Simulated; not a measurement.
**B on Rh(111): change of the work function**

How does B on the fcc site change the work function of Rh(111) as the layer fills?

Calculated with an electronic-structure code; plane-wave DFT, PBE, built-in PAW.

**1. The structure**

The cell holds 4 atoms: 4 Rh. Cell: a = 2.687 Å, b = 2.687 Å, c = 24.582 Å, α = 90.0°, β = 90.0°, γ = 60.0°. Vacuum lies along c.

Structure file:

```cif
data_structure
_symmetry_space_group_name_H-M 'P 1'
_symmetry_Int_Tables_number 1
_cell_length_a 2.6870
_cell_length_b 2.6870
_cell_length_c 24.5818
_cell_angle_alpha 90.000
_cell_angle_beta 90.000
_cell_angle_gamma 60.000
_cell_volume 153.70
loop_
_atom_site_label
_atom_site_type_symbol
_atom_site_fract_x
_atom_site_fract_y
_atom_site_fract_z
_atom_site_occupancy
Rh1 Rh 0.00000 0.00000 0.36612 1
Rh2 Rh 0.33333 0.33333 0.45537 1
Rh3 Rh 0.66667 0.66667 0.54463 1
Rh4 Rh 0.00000 0.00000 0.63388 1
```

**2. The clean slab**

The bare slab comes first, as the zero from which every change is counted. The two lowest layers are held at bulk places and the upper ones relax. The dipole correction removes the false field that a one-sided slab makes across the periodic vacuum, so each face gets a flat vacuum level of its own.

Input file input.yaml:

```yaml
crystal:
  lattice:
    - [2.6870057685, 0.0, 0.0]
    - [1.3435028843, 2.3270152556, 0.0]
    - [0.0, 0.0, 24.5817930688]
  atoms:
    - { symbol: Rh, position: [0.0, 0.0, 0.3661246344] }
    - { symbol: Rh, position: [0.3333333333, 0.3333333333, 0.4553748781] }
    - { symbol: Rh, position: [0.6666666667, 0.6666666667, 0.5446251219] }
    - { symbol: Rh, position: [0.0, 0.0, 0.6338753656] }
kpoints:
  mp_grid: { grid: [12, 12, 1] }
hamiltonian:
  xc: pbe
scf:
  occupations: { method: fermi_dirac, width: 0.1 }
  convergence: { dr2_threshold: 1.0e-08 }
efield:
  axis: 3
  dipole_correction: true
  ramp_position: 0.97
  ramp_width: 0.06
relax:
  f_tol: 0.02
  max_steps: 60
  constraints: [{ sites: [0, 1] }]
output:
  write_potential: true
  write_density: true
  volumetric_format: npy
```

On the command line:

```console
$ dft run input.yaml --threads 4 --pin off --max-ram 16384MiB --backend cpu --events-out ev --progress --plain --runs-dir out
```

Numbers of over 12 decimals in the logs are rounded to 6 here.

What it wrote:

```text
Engine: dft, x86_64-unknown-linux-gnu
Pseudopotentials: kind: paw
Pseudopotential: Rh, paw, valence charge 17, recommended cutoff 420 eV (normal), Rh.paw
Functional definition: PBE
  parameter kappa = 0.804
  parameter beta = 0.066725
  exchange = pbe_x(kappa = kappa, mu = beta*pi^2/3)
  correlation = pbe_c(beta = beta)
Crystal: 4 atoms, lattice volume = 153.703 Å³
Basis set: ecut = 420 eV, 3065 PW (Γ), exchange–correlation on 36×36×360 points (8 copies of the dense FFT grid, shifted against one another)
Bands: 41, of which v1, the nominal top of the filled ones, is band 34 counted from 1 (33 counted from 0)
Symmetry: 6 space group operations
k-points: 19 of 144 (time reversal used)
Non-local potential: Rh, projectors of the file, l = 0: 3, l = 1: 2, l = 2: 2, l = 3: 1
PAW form: soft (Blöchl's): semilocal exchange-correlation on the pseudo side does not see the compensation charge
PAW one-centre angular grid: Rh, 590 points (default); XC on 64 Gauss nodes
Initial density: superposition of atomic densities (neutral atoms: chi_scale 0, normalization atom), corrected by the library's trained network
Initial wavefunctions: pseudopotential atomic-orbital guess
Functional: x = pbe(κ = 0.804, μ = 0.219515), c = pbe(β = 0.066725)
SCF iter   1: F=—  HF=-25610.048057 eV  |F-HF|=—  |Δ(HF+E_count)|=         —  Δρ=3.00e-3  dr2=7.23e-3  ethr=1.77e-3  p=0.000 e·Å  D=1.39e-13 V/Å  ΔV_dip=-0.00 eV  dr2_dipole=1.99e-7  V_vac-E_F(+/−)=4.98/4.98 eV  ⟨swp⟩=8.3  Hψ=3723  notcnv=0  defer=3
efield: sawtooth ramp at fractional position 0.9700 (set: `efield.ramp_position`, or a place that a band, a saddle search or an elastic batch's reference lends), width 0.0600; the density the first Hamiltonian is built on has a dipole p = 0.000 e·Å; the dipole correction subtracts the counter field D = 1.39e-13 V/Å, which shifts the + side's vacuum level by -0.00 eV against the − side's; the planar-averaged density in the ramp window peaks in size at 3.7e-6 e/Å³
preconditioner: auto → LDOS  [metal: Δε(μ)=0.005 eV  Ē_g=5.586 eV  σ=0.100 eV  W_gap=0.01  n_scr=18 (ndim 8)  ℏωp=18.0 eV  f_vac=0.588  D(μ)=6.30/eV (n_scr^D=38)  β→1.0]
SCF iter   2: F=—  HF=-25610.050251 eV  |F-HF|=—  |Δ(HF+E_count)|=   2.19e-3  Δρ=1.42e-3  dr2=2.83e-3  ethr=1.06e-5  p=0.000 e·Å  D=2.16e-5 V/Å  ΔV_dip=-0.00 eV  dr2_dipole=2.85e-7  V_vac-E_F(+/−)=5.18/5.18 eV  ⟨swp⟩=3.2  Hψ=1977  notcnv=0  defer=5
SCF iter   3: F=—  HF=-25610.049788 eV  |F-HF|=—  |Δ(HF+E_count)|=   4.63e-4  Δρ=6.39e-4  dr2=1.01e-3  ethr=4.16e-6  p=0.000 e·Å  D=7.89e-6 V/Å  ΔV_dip=-0.00 eV  dr2_dipole=2.52e-8  V_vac-E_F(+/−)=5.16/5.16 eV  ⟨swp⟩=3.1  Hψ=1661  notcnv=0  defer=5
SCF iter   4: F=—  HF=-25610.049605 eV  |F-HF|=—  |Δ(HF+E_count)|=   1.83e-4  Δρ=2.42e-4  dr2=8.23e-5  ethr=1.49e-6  p=0.000 e·Å  D=4.71e-6 V/Å  ΔV_dip=-0.00 eV  dr2_dipole=5.91e-10  V_vac-E_F(+/−)=5.17/5.17 eV  ⟨swp⟩=2.0  Hψ=1119  notcnv=0  defer=5
SCF iter   5: F=—  HF=-25610.049589 eV  |F-HF|=—  |Δ(HF+E_count)|=   1.54e-5  Δρ=6.97e-5  dr2=8.06e-6  ethr=1.21e-7  p=0.000 e·Å  D=3.22e-6 V/Å  ΔV_dip=-0.00 eV  dr2_dipole=2.85e-10  V_vac-E_F(+/−)=5.17/5.17 eV  ⟨swp⟩=2.5  Hψ=1423  notcnv=0  defer=5
SCF iter   6: F=—  HF=-25610.049590 eV  |F-HF|=—  |Δ(HF+E_count)|=   4.65e-7  Δρ=1.34e-5  dr2=5.18e-7  ethr=1.18e-8  p=0.000 e·Å  D=1.22e-6 V/Å  ΔV_dip=-0.00 eV  dr2_dipole=2.03e-11  V_vac-E_F(+/−)=5.17/5.17 eV  ⟨swp⟩=2.1  Hψ=1268  notcnv=0  defer=5
SCF iter   7: F=—  HF=-25610.049590 eV  |F-HF|=—  |Δ(HF+E_count)|=   2.80e-7  Δρ=5.15e-6  dr2=1.24e-7  ethr=7.62e-10  p=0.000 e·Å  D=5.86e-7 V/Å  ΔV_dip=-0.00 eV  dr2_dipole=8.88e-12  V_vac-E_F(+/−)=5.17/5.17 eV  ⟨swp⟩=3.3  Hψ=1737  notcnv=0  defer=5
SCF iter   8: F=—  HF=-25610.049590 eV  |F-HF|=—  |Δ(HF+E_count)|=   5.12e-8  Δρ=1.84e-6  dr2=1.44e-8  ethr=1.82e-10  p=0.000 e·Å  D=2.18e-7 V/Å  ΔV_dip=-0.00 eV  dr2_dipole=2.81e-12  V_vac-E_F(+/−)=5.17/5.17 eV  ⟨swp⟩=2.1  Hψ=960  notcnv=0  defer=5
SCF iter   9: F=-25610.049590 eV  HF=-25610.049590 eV  |F-HF|=3.09e-9  |Δ(HF+E_count)|=   5.53e-9  Δρ=5.60e-7  dr2=7.93e-10  ethr=1.47e-11  p=0.000 e·Å  D=8.84e-8 V/Å  ΔV_dip=-0.00 eV  dr2_dipole=2.62e-13  V_vac-E_F(+/−)=5.17/5.17 eV  ⟨swp⟩=9.8  Hψ=5442  notcnv=0
SCF 1 converged in 9 iterations: F = -25610.049590 eV  dr2 = 7.93e-10
  greatest PAW one-centre occupation: 1.000 electrons in one spin orbital (limit 2), on the Rh atom at site 2 (counted from 0), in its partial waves of l = 0
relax step   1: F+E_penalty+E_count = -25610.04959025 eV  Δ(F+E_penalty+E_count) = +0.000e0 eV  max|allowed force component| = 3.499e-2 eV/Å  Δτ_max = 0.0000 Å  (9 SCF iters, accepted)
Initial density: handed on by an earlier stage of this run
Initial wavefunctions: those handed on with the density
iter 1 solved again at ethr=2.02e-5 eV; its pass at ethr=3.10e-3 eV (dr2=1.37e-2 eV) is discarded
SCF iter   1: F=—  HF=-25610.049954 eV  |F-HF|=—  |Δ(HF+E_count)|=         —  Δρ=1.41e-3  dr2=1.32e-2  ethr=2.02e-5  p=-0.000 e·Å  D=-1.47e-8 V/Å  ΔV_dip=0.00 eV  dr2_dipole=4.55e-3  V_vac-E_F(+/−)=5.17/5.17 eV  ⟨swp⟩=1.3  Hψ=2099  notcnv=0  defer=5
efield: sawtooth ramp at fractional position 0.9700 (set: `efield.ramp_position`, or a place that a band, a saddle search or an elastic batch's reference lends), width 0.0600; the density the first Hamiltonian is built on has a dipole p = -0.000 e·Å; the dipole correction subtracts the counter field D = -1.47e-8 V/Å, which shifts the + side's vacuum level by +0.00 eV against the − side's; the planar-averaged density in the ramp window peaks in size at 1.1e-6 e/Å³
preconditioner: auto → LDOS  [metal: Δε(μ)=0.011 eV  Ē_g=5.583 eV  σ=0.100 eV  W_gap=0.03  n_scr=18 (ndim 8)  ℏωp=18.0 eV  f_vac=0.589  D(μ)=6.28/eV (n_scr^D=38)  β→1.0]
SCF iter   2: F=—  HF=-25610.049808 eV  |F-HF|=—  |Δ(HF+E_count)|=   1.46e-4  Δρ=5.73e-4  dr2=4.48e-4  ethr=1.95e-5  p=-0.000 e·Å  D=-7.30e-5 V/Å  ΔV_dip=0.00 eV  dr2_dipole=6.03e-5  V_vac-E_F(+/−)=5.17/5.17 eV  ⟨swp⟩=1.3  Hψ=785  notcnv=0  defer=5
SCF iter   3: F=—  HF=-25610.049718 eV  |F-HF|=—  |Δ(HF+E_count)|=   9.03e-5  Δρ=3.44e-4  dr2=2.78e-4  ethr=6.58e-7  p=0.000 e·Å  D=3.36e-4 V/Å  ΔV_dip=-0.01 eV  dr2_dipole=5.68e-5  V_vac-E_F(+/−)=5.16/5.17 eV  ⟨swp⟩=3.8  Hψ=1937  notcnv=0  defer=5
SCF iter   4: F=—  HF=-25610.049673 eV  |F-HF|=—  |Δ(HF+E_count)|=   4.46e-5  Δρ=4.06e-5  dr2=4.97e-6  ethr=4.09e-7  p=0.000 e·Å  D=1.14e-4 V/Å  ΔV_dip=-0.00 eV  dr2_dipole=1.05e-8  V_vac-E_F(+/−)=5.17/5.17 eV  ⟨swp⟩=2.0  Hψ=1120  notcnv=0  defer=5
SCF iter   5: F=—  HF=-25610.049673 eV  |F-HF|=—  |Δ(HF+E_count)|=   4.88e-7  Δρ=1.60e-5  dr2=7.23e-7  ethr=7.30e-9  p=0.000 e·Å  D=1.16e-4 V/Å  ΔV_dip=-0.00 eV  dr2_dipole=1.39e-8  V_vac-E_F(+/−)=5.17/5.17 eV  ⟨swp⟩=3.6  Hψ=1778  notcnv=0  defer=5
SCF iter   6: F=—  HF=-25610.049674 eV  |F-HF|=—  |Δ(HF+E_count)|=   4.90e-7  Δρ=5.87e-6  dr2=1.10e-7  ethr=1.06e-9  p=0.000 e·Å  D=1.19e-4 V/Å  ΔV_dip=-0.00 eV  dr2_dipole=8.32e-9  V_vac-E_F(+/−)=5.17/5.17 eV  ⟨swp⟩=2.1  Hψ=1045  notcnv=0  defer=5
SCF iter   7: F=-25610.049674 eV  HF=-25610.049674 eV  |F-HF|=3.72e-8  |Δ(HF+E_count)|=   1.27e-7  Δρ=1.68e-6  dr2=5.92e-9  ethr=1.47e-11  p=0.000 e·Å  D=1.18e-4 V/Å  ΔV_dip=-0.00 eV  dr2_dipole=1.28e-11  V_vac-E_F(+/−)=5.17/5.17 eV  ⟨swp⟩=8.8  Hψ=6143  notcnv=0
SCF 2 converged in 7 iterations: F = -25610.049674 eV  dr2 = 5.92e-9
relax step   2: F+E_penalty+E_count = -25610.04967410 eV  Δ(F+E_penalty+E_count) = -8.384e-5 eV  max|allowed force component| = 2.244e-2 eV/Å  Δτ_max = 0.0127 Å  (7 SCF iters, accepted)
SCF iter   1: F=—  HF=-25610.049758 eV  |F-HF|=—  |Δ(HF+E_count)|=         —  Δρ=5.17e-4  dr2=1.81e-3  ethr=2.64e-5  p=0.000 e·Å  D=1.18e-4 V/Å  ΔV_dip=-0.00 eV  dr2_dipole=6.21e-4  V_vac-E_F(+/−)=5.17/5.17 eV  ⟨swp⟩=2.1  Hψ=1238  notcnv=0  defer=5
efield: sawtooth ramp at fractional position 0.9700 (set: `efield.ramp_position`, or a place that a band, a saddle search or an elastic batch's reference lends), width 0.0600; the density the first Hamiltonian is built on has a dipole p = 0.000 e·Å; the dipole correction subtracts the counter field D = 1.18e-4 V/Å, which shifts the + side's vacuum level by -0.00 eV against the − side's; the planar-averaged density in the ramp window peaks in size at 9.0e-7 e/Å³
preconditioner: auto → LDOS  [metal: Δε(μ)=0.011 eV  Ē_g=5.578 eV  σ=0.100 eV  W_gap=0.03  n_scr=18 (ndim 8)  ℏωp=18.0 eV  f_vac=0.589  D(μ)=6.28/eV (n_scr^D=38)  β→1.0]
SCF iter   2: F=—  HF=-25610.049744 eV  |F-HF|=—  |Δ(HF+E_count)|=   1.35e-5  Δρ=1.96e-4  dr2=5.12e-5  ethr=2.66e-6  p=0.000 e·Å  D=1.57e-4 V/Å  ΔV_dip=-0.00 eV  dr2_dipole=7.87e-6  V_vac-E_F(+/−)=5.17/5.17 eV  ⟨swp⟩=1.2  Hψ=936  notcnv=0  defer=5
SCF iter   3: F=—  HF=-25610.049729 eV  |F-HF|=—  |Δ(HF+E_count)|=   1.48e-5  Δρ=1.13e-4  dr2=3.33e-5  ethr=7.53e-8  p=0.000 e·Å  D=2.76e-6 V/Å  ΔV_dip=-0.00 eV  dr2_dipole=7.51e-6  V_vac-E_F(+/−)=5.17/5.17 eV  ⟨swp⟩=3.4  Hψ=1737  notcnv=0  defer=5
SCF iter   4: F=—  HF=-25610.049724 eV  |F-HF|=—  |Δ(HF+E_count)|=   5.52e-6  Δρ=1.39e-5  dr2=6.44e-7  ethr=4.90e-8  p=0.000 e·Å  D=7.60e-5 V/Å  ΔV_dip=-0.00 eV  dr2_dipole=1.22e-8  V_vac-E_F(+/−)=5.17/5.17 eV  ⟨swp⟩=2.0  Hψ=1111  notcnv=0  defer=5
SCF iter   5: F=—  HF=-25610.049722 eV  |F-HF|=—  |Δ(HF+E_count)|=   2.25e-6  Δρ=5.64e-6  dr2=9.34e-8  ethr=9.47e-10  p=0.000 e·Å  D=7.49e-5 V/Å  ΔV_dip=-0.00 eV  dr2_dipole=3.83e-9  V_vac-E_F(+/−)=5.17/5.17 eV  ⟨swp⟩=3.6  Hψ=1646  notcnv=0  defer=5
SCF iter   6: F=—  HF=-25610.049722 eV  |F-HF|=—  |Δ(HF+E_count)|=   1.30e-7  Δρ=1.95e-6  dr2=1.18e-8  ethr=1.37e-10  p=0.000 e·Å  D=7.30e-5 V/Å  ΔV_dip=-0.00 eV  dr2_dipole=7.96e-10  V_vac-E_F(+/−)=5.17/5.17 eV  ⟨swp⟩=2.2  Hψ=1084  notcnv=0  defer=5
SCF iter   7: F=-25610.049722 eV  HF=-25610.049722 eV  |F-HF|=9.66e-9  |Δ(HF+E_count)|=   1.96e-8  Δρ=6.18e-7  dr2=1.02e-9  ethr=1.47e-11  p=0.000 e·Å  D=7.30e-5 V/Å  ΔV_dip=-0.00 eV  dr2_dipole=1.28e-12  V_vac-E_F(+/−)=5.17/5.17 eV  ⟨swp⟩=9.8  Hψ=5447  notcnv=0
SCF 3 converged in 7 iterations: F = -25610.049722 eV  dr2 = 1.02e-9
relax step   3: F+E_penalty+E_count = -25610.04972167 eV  Δ(F+E_penalty+E_count) = -4.757e-5 eV  max|allowed force component| = 3.972e-4 eV/Å  Δτ_max = 0.0047 Å  (7 SCF iters, accepted)
NSCF: frozen V_eff on 19 k-points
the band table was solved once a step of the walk had ended and its energy, with any forces and stress, was formed, with the checks that follow a solve (3905 applications of the Hamiltonian). They found nothing against the state; the energy, forces and stress were not computed again (output.eigenvalues in the input reference)
WARN: The output density's exchange-correlation potential varies sharply where the density is thin. Do not read a vacuum level from v_tot or v_xc, or from such a field of the output density. On a cell that repeats whose density bears no net charge and no dipole along the vacuum's axis use v_es (v_loc + v_h of the components); under efield.dipole_correction with no amplitude use v_es + v_field, which holds any externa [...]
SCF converged after 7 iterations
Free energy (F): -25610.049722 eV
Harris-Foulkes:  -25610.049722 eV  (|F-HF|=9.66e-9)
Internal energy: -25609.837670 eV  (E = F + TS)
E sigma→0 (E₀):  -25609.943696 eV
Entropy (-TS):   -0.212052 eV (-53.013 meV/atom)
Fermi energy:    4.706112 eV
Dipole field:    D = 0.000071 V/Å  (p = 0.000061 e·Å, saw-weighted, corrected)
Work function:   Φ+ = 5.1674 eV   Φ− = 5.1692 eV
Levels:          The Fermi level and band energies are counted from a zero that moves with the ramp; work functions are not
--- Per-component energies (eV) ---
  E_band       = -1526.571700
  E_kinetic    = 2290.090188
  E_local      = -122491.003680  (includes V_loc(G=0)·N_el)
  E_nonlocal   = 1421.302649
  E_hartree    = 59724.727831
  E_xc         = -884.908045
  E_vxc        = -1110.509521  (∫ρ·V_xc dr)
  E_paw        = -14348.611590  (= ΣΔE_a)
  E_vpaw       = -1085.912725  (= ΣTr[D̂ρ^β])
  E_aug_tail   = 0.003404  (compensation charges beyond the density's cutoff)
  E_efield     = 0.000000  (sawtooth field / dipole correction)
  E_vefield    = 0.000014  (∫n·V_field dr)
  E_ewald      = 48678.561573
  E_smearing   = -0.212052  (= −TS)
  E_closure    = -0.000000  (closes the sum)
  Σ components = -25610.049722   (vs F -25610.049722, Δ=0.00e0)
--- Forces (eV/Å), atoms counted from 1 ---
  atom   1  Rh    -0.00000000     0.00000000     0.03097956
  atom   2  Rh     0.00000000    -0.00000000    -0.03084733
  atom   3  Rh    -0.00000000     0.00000000    -0.00039719
  atom   4  Rh    -0.00000000    -0.00000000     0.00027301
  max |Σ_I F_I| component: 8.05e-6 eV/Å
--- Band table (eV; the first three rows and the last of 19) ---
  k-point 0: bands = [... 30 lower, 2.7526, 3.6994, 3.6994, 3.9980, 3.9980, 4.7099, 4.7099, 4.8205, ... 3 higher]
  k-point 1: bands = [... 30 lower, 2.5536, 3.5756, 3.5774, 3.8488, 4.0260, 4.1381, 4.5315, 4.7073, ... 3 higher]
  k-point 2: bands = [... 30 lower, 2.9651, 3.0842, 3.3252, 3.5013, 3.8110, 4.0323, 4.6964, 5.0882, ... 3 higher]
  k-point 18: bands = [... 30 lower, 3.6443, 3.6486, 4.5244, 4.8653, 4.9521, 4.9529, 11.6585, 11.8523, ... 3 higher]
--- Relaxed structure (3 steps of the walk, 3 accepted, 0 SCFs on fresh bases) ---
  F+E_penalty+E_count = -25610.04972167 eV   max|allowed force component| = 3.972e-4 eV/Å
  atoms:
    - { symbol: Rh, position: [0.0, 0.0, 0.3661246344] }
    - { symbol: Rh, position: [0.333333, 0.333333, 0.455375] }
    - { symbol: Rh, position: [0.666667, 0.666667, 0.544472] }
    - { symbol: Rh, position: [0, 0, 0.633551] }
```

It took 26 s on 4 threads of AMD EPYC 7571, shared host; peak memory 0.55 GiB.

The steps of the relaxation:

| step | energy less that of the first step (eV) | largest force component (eV/Å) |
| --- | --- | --- |
| 1 | 0.0000 | 0.0350 |
| 2 | -0.0001 | 0.0224 |
| 3 | -0.0001 | 0.0004 |

Forces are held to the 6 operations that the run works with; a distortion that breaks them can't arise in this run.

The relaxed structure:

```xyz
4
Lattice="2.6870 0.0000 0.0000 1.3435 2.3270 0.0000 0.0000 0.0000 24.5818" Properties=species:S:1:pos:R:3
Rh    0.0000    0.0000    9.0000
Rh    1.3435    0.7757   11.1939
Rh    2.6870    1.5513   13.3841
Rh    0.0000    0.0000   15.5738
```

Numbers from this step:

```yaml
energy_at_zero_smearing: -25609.9437 eV
work_function_upper_face: 5.167 eV
dipole_along_the_normal: 6.05e-5 e·Å
```

Running mean over 2.194 Å of the planar mean; the ramp of the sawtooth is left out. Electron's electrostatic potential energy less the Fermi level against z:

| z (Å) | electron's electrostatic potential energy less the Fermi level (eV) |
| --- | --- |
| 4 | 5.17 |
| 5 | 5.16 |
| 6 | 5.10 |
| 7 | 4.16 |
| 8 | -5.57 |
| 9 | -12.7 |
| 10 | -13.1 |
| 11 | -13.2 |
| 12 | -13.3 |
| 13 | -13.3 |
| 14 | -13.2 |
| 15 | -13.0 |
| 16 | -11.5 |
| 17 | 0.143 |
| 18 | 4.85 |
| 19 | 5.14 |
| 20 | 5.17 |
| 21 | 5.17 |

The relaxation took 3 steps and lowered the energy by 1.3e-4 eV; the largest force on the free atoms ends at 4.0e-4 eV/Å.

The work function of the upper face is 5.17 eV.

(Continued in part 2 of 4.)

[Logs are printed without paths, hosts, clocks, repeated set-up lines and the standing remarks that a program may print on its own settings, such as how far it seeks lower states.]

[Hosts, paths, dates, database ids (printed as entryN), source tags and the programs' standing remarks are cut or masked in the printed files.]

[Maps of the electrostatic potential energy from the program leave out the sawtooth potential of an applied field or a dipole correction, so their vacuum need not be flat; planar profiles and work functions include it.]
